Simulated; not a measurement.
# Electron–phonon scattering in CeSb (Fm-3m)

Wanted: the electron–phonon coupling λ, α²F(ω) and the phonon-limited resistivity of CeSb (Fm-3m), on meshes from cheap to dear.

Method: DFT PBEsol, scalar-relativistic, plane waves, PAW, the trivalent lanthanide norm-conserving with 4f in the core, in the first sound run; inputs show where later runs differ.

This is a report of a sequence of runs, with most program output left out.

### 1. The structure

The structure is cubic, space group Fm-3m (No. 225). Conventional cell: a = 6.399 Å, b = 6.399 Å, c = 6.399 Å, α = 90.00°, β = 90.00°, γ = 90.00°. Ce has 6 Sb at 3.20 Å nearest. Sb has 6 Ce at 3.20 Å nearest. Farther neighbours are not listed.

### 2. Relaxing cell and atoms

Lattice constant and positions set the bands and the force constants, so the cell is relaxed first.

Contents of input.yaml:

```yaml
crystal:
  lattice:
    - [0.0, 3.1995, 3.1995]
    - [3.1995, 0.0, 3.1995]
    - [3.1995, 3.1995, 0.0]
  atoms:
    - { symbol: Ce, position: [0.0, 0.0, 0.0] }
    - { symbol: Sb, position: [0.5, 0.5, 0.5] }
kpoints:
  mp_grid: { grid: [8, 8, 8] }
hamiltonian:
  xc: pbesol
  pseudopotentials:
    kind: paw
    paw: { Ce: "pseudopotentials/pbe/nc/lanthanide_3plus/Ce.nc.paw" }
scf:
  occupations: { method: gaussian, width: 0.1 }
output:
  forces: true
  stress: true
  eigenvalues: true
relax:
  adjacent_minimum: "off"
  f_tol: 0.005
  max_steps: 80
  cell: { stress_tol: 0.05 }
```

Command:

```
> dft run input.yaml --threads 4 --pin off --max-ram 10240MiB --backend cpu --events-out ev --progress --plain --runs-dir out
```

Elapsed: 4.2 s, on 4 threads of Arm Neoverse V2, shared host; peak memory 0.43 GiB; 14 s of CPU time.

The files freeze the 4f shell of Ce into the core, so its moment is left out.

The steps of the relaxation:

```
step  energy less that of the first step (eV)  largest force component (eV/Å)  pressure (GPa)  volume (Å³)
   1                                   0.0000                          0.0000            0.18        65.51
   2                                   0.0000                          0.0000           -0.14        65.86
   3                                  -0.0001                          0.0000            0.00        65.71
  4*                                  -0.0001                          0.0000            0.00        65.71
```

Relaxation steps marked * repeat the geometry before them on a plane-wave basis chosen anew for their cell, so energy and pressure can jump there.

The run keeps the 48 symmetry operations that it works with, so distortions that break them were not tested.

```
conventional cell, symmetrised  before  after  change
                         a (Å)   6.399  6.406  +0.1 %
                         b (Å)   6.399  6.406  +0.1 %
                         c (Å)   6.399  6.406  +0.1 %
              volume (Å³/atom)   32.75  32.86  +0.3 %
```

Final coordinates:

```xyz
2
Lattice="0.0000 3.2028 3.2028 3.2028 0.0000 3.2028 3.2028 3.2028 0.0000" Properties=species:S:1:pos:R:3 pbc="T T T"
Ce    0.0000    0.0000    0.0000
Sb    3.2028    3.2028    3.2028
```

This step gave:

| Item | Value |
| --- | --- |
| pressure | -6.19e-4 GPa |
| volume per atom | 32.86 Å³ |
| metallic on mesh | yes |
| gap on the k-mesh | 0 eV |

The largest force is now zero by symmetry and the largest stress component 6.2e-4 GPa, small enough for phonons.

### 3. Phonons by linear response: q 2×2×2, k 4×4×4

Before any scattering is computed, the phonons show whether the structure is a minimum.

Contents of input.yaml:

```yaml
crystal:
  lattice:
    - [0.0, 3.2028476298, 3.2028476298]
    - [3.2028476298, 0.0, 3.2028476298]
    - [3.2028476298, 3.2028476298, 0.0]
  atoms:
    - { symbol: Ce, position: [0.0, 0.0, 0.0] }
    - { symbol: Sb, position: [0.5, 0.5, 0.5] }
kpoints:
  mp_grid: { grid: [4, 4, 4] }
hamiltonian:
  xc: pbesol
  pseudopotentials:
    kind: paw
    paw: { Ce: "pseudopotentials/pbe/nc/lanthanide_3plus/Ce.nc.paw" }
scf:
  occupations: { method: methfessel_paxton, width: 0.2 }
output:
  eigenvalues: true
phonons:
  method: dfpt
  qmesh: [2, 2, 2]
  temperatures: { t_max: 1000, t_step: 50 }
  qpath:
    path:
      - [[0.0, 0.0, 0.0], [0.5, 0.0, 0.5], [0.625, 0.25, 0.625]]
      - [[0.375, 0.375, 0.75], [0.0, 0.0, 0.0], [0.5, 0.5, 0.5], [0.5, 0.25, 0.75], [0.5, 0.0, 0.5]]
    npoints: 10
```

Elapsed: 11 s, on 4 threads; peak memory 0.58 GiB.

This step gave:

```yaml
zero_point_energy: 0.03725 eV/cell
share_of_imaginary_modes_in_the_plain_interpolation_between_solved_wavevectors: 0
highest_frequency_solved_or_plainly_interpolated: 141 cm⁻¹
debye_temperature_second_moment: 190 K
```

Solved on the 2×2×2 mesh alone; all other wavevectors are interpolated. Phonon branches along the path, in cm⁻¹:

```
    point  branch 1  branch 2  branch 3  branch 4  branch 5  branch 6
        Γ         0         0         0        93        93        93
  halfway        61        61        94       106       106       110
        X        56        56        69        98        98       141
  halfway        60        67        73       100       103       140
        U        70        80        87       105       114       138
jump to K        70        80        87       105       114       138
  halfway        74        82       100       107       115       117
        Γ         0         0         0        93        93        93
  halfway        71        71        94       103       103       118
        L        98        98       114       114       131       140
  halfway        85        88       106       109       128       133
        W        78        78        85        98       129       129
  halfway        67        70        75        99       110       139
        X        56        56        69        98        98       141
```

Lowest modes at the softest wavevector of the mesh. The modes at q = (0.500, 0.500, 0.000) (shares of kinetic energy by element, %):

```
mode  frequency (cm⁻¹)  Ce %  Sb %
   1              55.9    69    31
   2              55.9    69    31
   3              69.3    50    50
   4              97.7    31    69
   5              97.7    31    69
   6             141.0    50    50
```

Displacements in mode 1 (55.9 cm⁻¹), the largest set to 1, in the home cell:
```
Ce1  0.00  1.00  0.00
Sb2  0.00 -0.72  0.00
```

Displacements in mode 6 (141.0 cm⁻¹), the largest set to 1, in the home cell:
```
Ce1  0.00  0.00  0.94
Sb2  0.00  0.00 -1.00
```

Among the solved wavevectors the lowest mode, translations apart, is 55.9 cm⁻¹, so these are real on this k mesh.

### 4. Coupling and resistivity: q 2×2×2, k 4×4×4, scattering 8×8×8

A first run on coarse meshes.

Changes to input.yaml since step 3:

```diff
@@ -28 +28,6 @@
     npoints: 10
+  electrical_resistivity:
+    mesh: [8, 8, 8]
+    temperatures: [20.0, 50.0, 77.0, 100.0, 150.0, 200.0, 300.0, 400.0, 600.0, 800.0]
+  superconductivity: { mesh: [8, 8, 8], eliashberg_equations: false }
+  electron_occupations: "off"
```

Wall time 22 s (4 threads); peak memory 0.92 GiB.

This step gave:

- resistivity at 300 K: 47.67 μΩ cm
- coupling constant λ: 0.1706
- density of states at the Fermi level: 0.1642 states/eV a spin and cell
- log mean phonon energy ħω_log: 12.37 meV
- transport coupling constant λ_tr: 0.1788, 0.1788, 0.1788 (xx, yy, zz)
- Drude plasma energy: 2.072, 2.072, 2.072 eV (xx, yy, zz)
- resistivity times mean free path: 71.78, 71.78, 71.78 × 10⁻¹⁶ Ω m² (xx, yy, zz)
- second-moment phonon energy ħω₂: 12.64 meV
- coupling λ by branch: 0.00709, 0.00785, 0.0191, 0.0543, 0.0475, 0.0348 (branches by rank of frequency)

The Eliashberg function α²F has structure finer than the step of the table below, so its rows give means over 1 meV, whole bins alone (the curve runs from 0.068 to 17.4 meV). Peaks (meV: height): α²F 11.9: 0.270, 12.9: 0.474; α²F tr 11.9: 0.300, 13.0: 0.466.

The Eliashberg function α²F by phonon energy; means over each step:

| phonon energy (meV) | α²F | α²F tr |
| --- | --- | --- |
| 2 | 0 | 0 |
| 3 | 7.8e-5 | 5.0e-5 |
| 4 | 2.5e-4 | 1.6e-4 |
| 5 | 8.5e-4 | 5.2e-4 |
| 6 | 0.00148 | 1.0e-3 |
| 7 | 0.00334 | 0.00345 |
| 8 | 0.0199 | 0.0222 |
| 9 | 0.0293 | 0.0322 |
| 10 | 0.0304 | 0.0331 |
| 11 | 0.0336 | 0.0332 |
| 12 | 0.166 | 0.168 |
| 13 | 0.446 | 0.443 |
| 14 | 0.244 | 0.277 |
| 15 | 0.0747 | 0.0887 |
| 16 | 0.0188 | 0.0222 |

By its own test the run is not converged in the mesh. λ = 0.171 and 47.7 μΩ cm at 300 K. The run's own test puts 69 % between its two finest meshes on the component of the resistivity at 300 K that moves most, so it is not converged. By the run's own test λ moves by 71 % between its two finest scattering meshes.

### 5. Electron–phonon run: q 2×2×2, k 6×6×6, scattering 8×8×8

The next rung changes the k mesh of the density and its response; the phonon self-energy between the q points, now taken in.

Changes to input.yaml since step 4:

```diff
@@ -9,3 +9,3 @@
 kpoints:
-  mp_grid: { grid: [4, 4, 4] }
+  mp_grid: { grid: [6, 6, 6] }
 hamiltonian:
@@ -31,3 +31,2 @@
     temperatures: [20.0, 50.0, 77.0, 100.0, 150.0, 200.0, 300.0, 400.0, 600.0, 800.0]
-  superconductivity: { mesh: [8, 8, 8], eliashberg_equations: false }
-  electron_occupations: "off"
+  superconductivity: { mesh: [8, 8, 8] }
```

Run time: 48 s. Hardware: 4 threads; peak memory 1.3 GiB; 3 min of CPU time.

This step gave:

| Property | Result |
| --- | --- |
| zero point energy | 0.03988 eV/cell |
| highest frequency, solved or plainly interpolated | 144.5 cm⁻¹ |
| Debye temperature (second moment) | 206 K |
| resistivity at 300 K | 31.94 μΩ cm |
| coupling constant λ | 0.1165 |
| density of states at the Fermi level | 0.1615 states/eV a spin and cell |
| log mean phonon energy ħω_log | 14.02 meV |
| transport coupling constant λ_tr | 0.1209, 0.1209, 0.1209 (xx, yy, zz) |
| Drude plasma energy | 2.06, 2.06, 2.06 eV (xx, yy, zz) |
| resistivity times mean free path | 72.84, 72.84, 72.84 × 10⁻¹⁶ Ω m² (xx, yy, zz) |
| second-moment phonon energy ħω₂ | 15.39 meV |
| coupling λ by branch | 0.00823, 0.0119, 0.0115, 0.0244, 0.0266, 0.0338 (branches by rank of frequency) |

Some states were left unconverged by the eigensolver. By its own test the run is not converged in the mesh. λ = 0.117 and 31.9 μΩ cm at 300 K, against 0.171 and 47.7 in the run with q 2×2×2, k 4×4×4, scattering 8×8×8 (-31.7 % and -33.0 %). The run's own test puts 97 % between its two finest meshes on the component of the resistivity at 300 K that moves most, more than that change; on the next coarser mesh the mean ρ changes by -21.6 % between the two runs, against -33.0 % on the finest. By the run's own test λ moves by 65 % between its two finest scattering meshes.

### 6. Deformation potentials: phonons at a Fermi–Dirac width of 0.1 eV, norm-conserving files

The exported deformation potentials allow the same Gaussian double-delta sums that other programs print.

This step: DFT PBEsol, scalar-relativistic, plane waves, norm-conserving pseudopotentials, 4f of the trivalent lanthanide in the core.

input.yaml, the sections that differ from step 5:

```yaml
kpoints:
  mp_grid: { grid: [8, 8, 8] }
hamiltonian:
  xc: pbesol
  pseudopotentials:
    kind: nc
    paw: { Ce: "pseudopotentials/pbe/nc/lanthanide_3plus/Ce.nc.paw" }
scf:
  occupations: { method: fermi_dirac, width: 0.1 }
  n_extra_bands: 14
phonons:
  method: dfpt
  qmesh: [2, 2, 2]
  temperatures: { t_max: 1000, t_step: 50 }
  qpath:
    path:
      - [[0.0, 0.0, 0.0], [0.5, 0.0, 0.5], [0.625, 0.25, 0.625]]
      - [[0.375, 0.375, 0.75], [0.0, 0.0, 0.0], [0.5, 0.5, 0.5], [0.5, 0.25, 0.75], [0.5, 0.0, 0.5]]
    npoints: 10
  electron_phonon_deformation_potentials: { window_half_width: 2.5 }
# crystal, output: as in step 5
```

Elapsed: 58 s, on 4 threads; peak memory 3.6 GiB.

This run has no spin polarisation, although Ce can carry a moment.

Numbers from this step:

```yaml
zero_point_energy: 0.04024 eV/cell
highest_frequency_solved_or_plainly_interpolated: 145.3 cm⁻¹
debye_temperature_second_moment: 208 K
```

Allen's double-delta sum on the run's k mesh, delta = exp(-(x/sigma)^2)/(sigma sqrt(pi)); at the zone centre the sum is no linewidth. Double-delta sums:

```
q1    q2    q3  star  mode  omega (meV)  lambda_q, sigma 0.05 eV  lambda_q, sigma 0.1 eV  lambda_q, sigma 0.2 eV  lambda_q, sigma 0.3 eV  lambda_q, sigma 0.4 eV  half width at sigma 0.2 (meV)  <D²> at sigma 0.2 ((eV/Å)²)  nesting at sigma 0.2 (1/eV²)
 0     0     0     1     1     -2.17e-7                        -                       -                       -                       -                       -                        1.82e-5                      6.69e-4                        0.5421
 0     0     0     1     2     -2.17e-7                        -                       -                       -                       -                       -                        1.82e-5                      6.69e-4                        0.5421
 0     0     0     1     3     -1.53e-7                        -                       -                       -                       -                       -                        1.82e-5                      6.69e-4                        0.5421
 0     0     0     1     4        17.32                 4.48e-19                 1.29e-4                 0.08646                  0.1498                  0.1734                        0.01285                       0.4728                        0.5421
 0     0     0     1     5        17.32                 4.48e-19                 1.29e-4                 0.08646                  0.1498                  0.1734                        0.01285                       0.4728                        0.5421
 0     0     0     1     6        17.32                 4.48e-19                 1.29e-4                 0.08646                  0.1498                  0.1734                        0.01285                       0.4728                        0.5421
 0     0  -0.5     4     1        12.31                1.39e-300                1.79e-75                1.45e-20                7.29e-11                 1.87e-7                       1.09e-21                      2.17e-8                      7.68e-20
 0     0  -0.5     4     2        12.31                1.39e-300                1.79e-75                1.45e-20                7.29e-11                 1.87e-7                       1.09e-21                      2.17e-8                      7.68e-20
 0     0  -0.5     4     3        14.24                1.37e-300                1.77e-75                1.44e-20                7.91e-11                 2.44e-7                       1.45e-21                      2.88e-8                      7.68e-20
 0     0  -0.5     4     4        14.24                1.37e-300                1.77e-75                1.44e-20                7.91e-11                 2.44e-7                       1.45e-21                      2.88e-8                      7.68e-20
 0     0  -0.5     4     5        16.18                3.73e-302                4.79e-77                3.87e-22                3.99e-12                 7.76e-8                       5.03e-23                      1.00e-9                      7.68e-20
 0     0  -0.5     4     6         17.5                3.96e-301                5.09e-76                4.10e-21                2.25e-11                 1.38e-7                       6.23e-22                      1.24e-8                      7.68e-20
 0  -0.5  -0.5     3     1        7.652                 2.10e-20                 3.76e-6                0.009439                 0.03032                 0.04509                        2.74e-4                      0.06041                       0.09044
 0  -0.5  -0.5     3     2        7.652                 2.10e-20                 3.76e-6                0.009439                 0.03032                 0.04509                        2.74e-4                      0.06041                       0.09044
 0  -0.5  -0.5     3     3        9.279                   0.1677                  0.1169                  0.1282                  0.1405                  0.1219                       0.005473                        1.207                       0.09044
 0  -0.5  -0.5     3     4        16.81                 2.89e-19                 8.87e-5                 0.08173                  0.1623                  0.1748                        0.01145                        2.525                       0.09044
 0  -0.5  -0.5     3     5        16.81                 2.89e-19                 8.87e-5                 0.08173                  0.1623                  0.1748                        0.01145                        2.525                       0.09044
 0  -0.5  -0.5     3     6        17.89                   0.1097                 0.07632                  0.0382                 0.02529                 0.01827                       0.006063                        1.337                       0.09044
```

Mean over the q mesh without its centre; few wavevectors enter, so none of the widths can be taken as converged. Coupling constant λ, lambda against Gaussian width:

```csv
Gaussian width (eV),"coupling constant λ, lambda"
0.050,0.119
0.100,0.0829
0.200,0.149
0.300,0.236
0.400,0.249
```

Among the solved wavevectors the lowest mode, translations apart, is 61.7 cm⁻¹, so these are real on this k mesh.

### 7. Electron–phonon run: q 3×3×3, k 9×9×9, scattering 12×12×12

The next rung changes the q mesh, which sets the reach of the force constants and couplings; the k mesh of the density and its response; the scattering mesh, which samples the Fermi surface.

This step: DFT PBEsol, scalar-relativistic, plane waves, PAW, the trivalent lanthanide norm-conserving with 4f in the core.

input.yaml, the sections that differ from step 6:

```yaml
kpoints:
  mp_grid: { grid: [9, 9, 9] }
hamiltonian:
  xc: pbesol
  pseudopotentials:
    kind: paw
    paw: { Ce: "pseudopotentials/pbe/nc/lanthanide_3plus/Ce.nc.paw" }
scf:
  occupations: { method: methfessel_paxton, width: 0.2 }
phonons:
  method: dfpt
  qmesh: [3, 3, 3]
  temperatures: { t_max: 1000, t_step: 50 }
  qpath:
    path:
      - [[0.0, 0.0, 0.0], [0.5, 0.0, 0.5], [0.625, 0.25, 0.625]]
      - [[0.375, 0.375, 0.75], [0.0, 0.0, 0.0], [0.5, 0.5, 0.5], [0.5, 0.25, 0.75], [0.5, 0.0, 0.5]]
    npoints: 10
  electrical_resistivity:
    mesh: [12, 12, 12]
    temperatures: [20.0, 50.0, 77.0, 100.0, 150.0, 200.0, 300.0, 400.0, 600.0, 800.0]
  superconductivity: { mesh: [12, 12, 12] }
# crystal, output: as in step 6
```

It took 4.3 min on 4 threads; peak memory 3 GiB; 17 min of CPU time.

Numbers from this step:

| Quantity | Value |
| --- | --- |
| zero point energy | 0.04039 eV/cell |
| highest frequency, solved or plainly interpolated | 155.1 cm⁻¹ |
| Debye temperature (second moment) | 211 K |
| resistivity at 300 K | 27.16 μΩ cm |
| coupling constant λ | 0.1113 |
| density of states at the Fermi level | 0.1473 states/eV a spin and cell |
| log mean phonon energy ħω_log | 13.52 meV |
| transport coupling constant λ_tr | 0.1169, 0.1169, 0.1169 (xx, yy, zz) |
| Drude plasma energy | 2.22, 2.22, 2.22 eV (xx, yy, zz) |
| resistivity times mean free path | 67.93, 67.93, 67.93 × 10⁻¹⁶ Ω m² (xx, yy, zz) |
| second-moment phonon energy ħω₂ | 15.11 meV |
| coupling λ by branch | 0.0106, 0.0125, 0.0115, 0.0256, 0.0238, 0.0272 (branches by rank of frequency) |

Some states were left unconverged by the eigensolver. By its own test the run is not converged in the mesh. λ = 0.111 and 27.2 μΩ cm at 300 K, against 0.117 and 31.9 in the run with q 2×2×2, k 6×6×6, scattering 8×8×8 (-4.5 % and -15.0 %). The run's own test puts 47 % between its two finest meshes on the component of the resistivity at 300 K that moves most, more than that change.

[end of part 1 of 2]

[Logs are printed without paths, hosts, clocks, repeated set-up lines and the standing remarks that a program may print on its own settings, such as how far it seeks lower states.]

[Hosts, paths, dates, database ids (printed as entryN), source tags and the programs' standing remarks are cut or masked in the printed files.]
